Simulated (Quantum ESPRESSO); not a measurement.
# Easy axis of FePt (c/a = 1.404) with Quantum ESPRESSO

Wanted: the anisotropy energy of FePt (c/a = 1.404) and its cost.

Main program and level: Quantum ESPRESSO 7.5; PBE; plane waves with PseudoDojo 0.4.1 SR PBE standard potentials, then spin–orbit coupling on the fully relativistic files of the same set.

Most raw output is cut from this account.

### Step 1. Set-up

It takes space group P4/mmm (No. 123, tetragonal). Conventional cell: a = 2.697 Å, b = 2.697 Å, c = 3.787 Å, α = 90.00°, β = 90.00°, γ = 90.00°. Nearest to Fe lie 8 Pt at 2.69 Å and 4 Fe at 2.70 Å. Pt has 8 Fe at 2.69 Å and 4 Pt at 2.70 Å nearest. Farther neighbours are not listed.

As a file:

```cif
data_structure
_symmetry_space_group_name_H-M 'P 1'
_symmetry_Int_Tables_number 1
_cell_length_a 2.6969
_cell_length_b 2.6969
_cell_length_c 3.7873
_cell_angle_alpha 90.000
_cell_angle_beta 90.000
_cell_angle_gamma 90.000
_cell_volume 27.55
loop_
_atom_site_label
_atom_site_type_symbol
_atom_site_fract_x
_atom_site_fract_y
_atom_site_fract_z
_atom_site_occupancy
Fe1 Fe 0.00000 0.00000 0.00000 1
Pt2 Pt 0.50000 0.50000 0.50000 1
```

The lattice constants were typed from memory of published values and not checked against a source; the cell is strained from them at fixed volume.

### Step 2. Collinear run on scalar-relativistic files

pw.in reads:

```
&CONTROL
  calculation = 'scf'
  prefix = 'pwscf'
  outdir = './tmp'
  pseudo_dir = './pseudo'
  disk_io = 'low'
/
&SYSTEM
  ibrav = 0
  celldm(1) = 8
  nat = 2
  ntyp = 2
  ecutwfc = 76
  nbnd = 26
  occupations = 'smearing'
  smearing = 'fd'
  degauss = 0.00367493
  nspin = 2
  starting_magnetization(1) = 0.175
  starting_magnetization(2) = 0
/
&ELECTRONS
  conv_thr = 4d-11
  electron_maxstep = 150
  mixing_beta = 0.3
/
ATOMIC_SPECIES
Fe     55.8450 Fe.upf
Pt    195.0840 Pt.upf
CELL_PARAMETERS alat
   0.6370595106028    0.0000000000000    0.0000000000000
   0.0000000000000    0.6370595106028    0.0000000000000
   0.0000000000000    0.0000000000000    0.8946105203438
ATOMIC_POSITIONS crystal
Fe      0.0000000000    0.0000000000    0.0000000000
Pt      0.5000000000    0.5000000000    0.5000000000
K_POINTS automatic
10 10 10 0 0 0
```

Run with:

```sh
$ OMP_NUM_THREADS=1 mpirun -n 4 pw.x -nk 4 -in pw.in > pw.out
```

Run time: 49 s. Hardware: 4 MPI ranks of Arm Neoverse V2, shared host; peak memory 0.44 GiB.

Spin moment in the atom's sphere by atom:

```csv
atom,spin moment in the atom's sphere (μB)
Fe1,3.04
Pt2,0.39
```

This step gave:

```
smearing term TS       : 0.007442 eV
magnetization          : 3.355 μB
absolute magnetization : 3.543 μB
final state            : ferromagnetic
```

### Step 3. One pass along [001] on 10×10×10

Each pass runs in a folder of its own that holds a copy of a collinear save from that input. The collinear spin density is turned to the axis, and its potential is diagonalised once with spin–orbit coupling on fully relativistic PseudoDojo files; the sums over occupied states, with the smearing term, are then compared.

pass.in reads:

```
&CONTROL
  calculation = 'nscf'
  prefix = 'pwscf'
  outdir = './tmp'
  pseudo_dir = './pseudo_fr'
  disk_io = 'nowf'
/
&SYSTEM
  ibrav = 0
  celldm(1) = 8
  nat = 2
  ntyp = 2
  ecutwfc = 76
  nbnd = 48
  occupations = 'smearing'
  smearing = 'fd'
  degauss = 0.00367493
  noncolin = .true.
  lspinorb = .true.
  lforcet = .true.
  starting_magnetization(1) = 0.175
  angle1(1) = 0
  angle2(1) = 0
  starting_magnetization(2) = 0
  angle1(2) = 0
  angle2(2) = 0
/
&ELECTRONS
  conv_thr = 4d-11
  electron_maxstep = 150
  mixing_beta = 0.3
  startingpot = 'file'
  startingwfc = 'random'
  diago_thr_init = 1d-09
  diago_full_acc = .true.
/
ATOMIC_SPECIES
Fe     55.8450 Fe.upf
Pt    195.0840 Pt.upf
CELL_PARAMETERS alat
   0.6370595106028    0.0000000000000    0.0000000000000
   0.0000000000000    0.6370595106028    0.0000000000000
   0.0000000000000    0.0000000000000    0.8946105203438
ATOMIC_POSITIONS crystal
Fe      0.0000000000    0.0000000000    0.0000000000
Pt      0.5000000000    0.5000000000    0.5000000000
K_POINTS automatic
10 10 10 0 0 0
```

Run with:

```sh
$ OMP_NUM_THREADS=1 mpirun -n 4 pw.x -nk 4 -in pass.in > pass.out
```

Elapsed: 74 s, on 4 MPI ranks; peak memory 0.29 GiB.

### Step 4. One pass along [100] on 10×10×10

Edit pass.in of step 3 so:

```diff
@@ -21,6 +21,6 @@
   starting_magnetization(1) = 0.175
-  angle1(1) = 0
+  angle1(1) = 90
   angle2(1) = 0
   starting_magnetization(2) = 0
-  angle1(2) = 0
+  angle1(2) = 90
   angle2(2) = 0
```

It took 2.1 min on 4 MPI ranks; peak memory 0.29 GiB.

### Step 5. One pass along [001] on 14×14×14

Edit pass.in of step 4 so:

```diff
@@ -21,6 +21,6 @@
   starting_magnetization(1) = 0.175
-  angle1(1) = 90
+  angle1(1) = 0
   angle2(1) = 0
   starting_magnetization(2) = 0
-  angle1(2) = 90
+  angle1(2) = 0
   angle2(2) = 0
@@ -47,2 +47,2 @@
 K_POINTS automatic
-10 10 10 0 0 0
+14 14 14 0 0 0
```

The job ended after 2.7 min (4 MPI ranks; peak memory 0.29 GiB; 11 min of CPU time).

### Step 6. One pass along [100] on 14×14×14

Edit pass.in of step 5 so:

```diff
@@ -21,6 +21,6 @@
   starting_magnetization(1) = 0.175
-  angle1(1) = 0
+  angle1(1) = 90
   angle2(1) = 0
   starting_magnetization(2) = 0
-  angle1(2) = 0
+  angle1(2) = 90
   angle2(2) = 0
```

Run time: 4.8 min. Hardware: 4 MPI ranks; peak memory 0.29 GiB; 19 min of CPU time.

### Step 7. The smearing term

The sum of energies times occupations is what pw.x prints as eband (for fewer than 100 k points). With Fermi–Dirac smearing the quantity to compare holds −TS as well, computed here from the energies and weights in the run's XML file (meV a cell, from the first axis, mesh 14×14×14):

```csv
axis,plain sum,−TS,free energy
[001],0.0000,0.0000,0.0000
[100],3.0488,-0.0816,2.9672
```

### Step 8. Anisotropy

A pass yields neither state nor moment: for the force theorem these columns are the collinear run's. Anisotropy, by row:

```csv
way,mesh,axis,state,energy less the first axis' (meV a primitive cell),largest spin moment (μB),CPU time (s)
force theorem,10x10x10,[001],ferromagnetic,0,3.042,295.4
force theorem,10x10x10,[100],ferromagnetic,3.229,3.042,491.8
force theorem,14x14x14,[001],ferromagnetic,0,3.042,646.5
force theorem,14x14x14,[100],ferromagnetic,2.967,3.042,1143
```

### Step 9. Outcome

```yaml
state: ferromagnetic
largest_spin_moment: 3.04 μB
easy_axis_of_those_tried_on_this_mesh: [001]
energy_along_100_less_001_force_theorem: 2.97 meV a primitive cell, 17 MJ/m³
```

On 14×14×14 the smearing term changes the differences by under a twentieth of the largest. On this mesh the moments prefer [001] among the axes tried. By the force theorem the difference for the second axis goes 3.2 meV on 10×10×10 and 3.0 meV on 14×14×14, settled within a tenth between the last two meshes. Shape anisotropy is not included. The moments were started parallel in the primitive cell; if the crystal orders otherwise, its anisotropy is another. The cutoff lies under the 90 Ry that these files are usually run at.

[Logs and program files are shortened in this print: banners, set-up blocks, solver, clock and traceback lines can be left out without a mark of their own.]

[Logs are printed without paths, hosts, clocks, repeated set-up lines and the standing remarks that a program may print on its own settings, such as how far it seeks lower states.]

[Hosts, paths, dates, database ids (printed as entryN), source tags and the programs' standing remarks are cut or masked in the printed files.]

[Where a cell is said to come from a database of computed structures, the database is the Materials Project.]
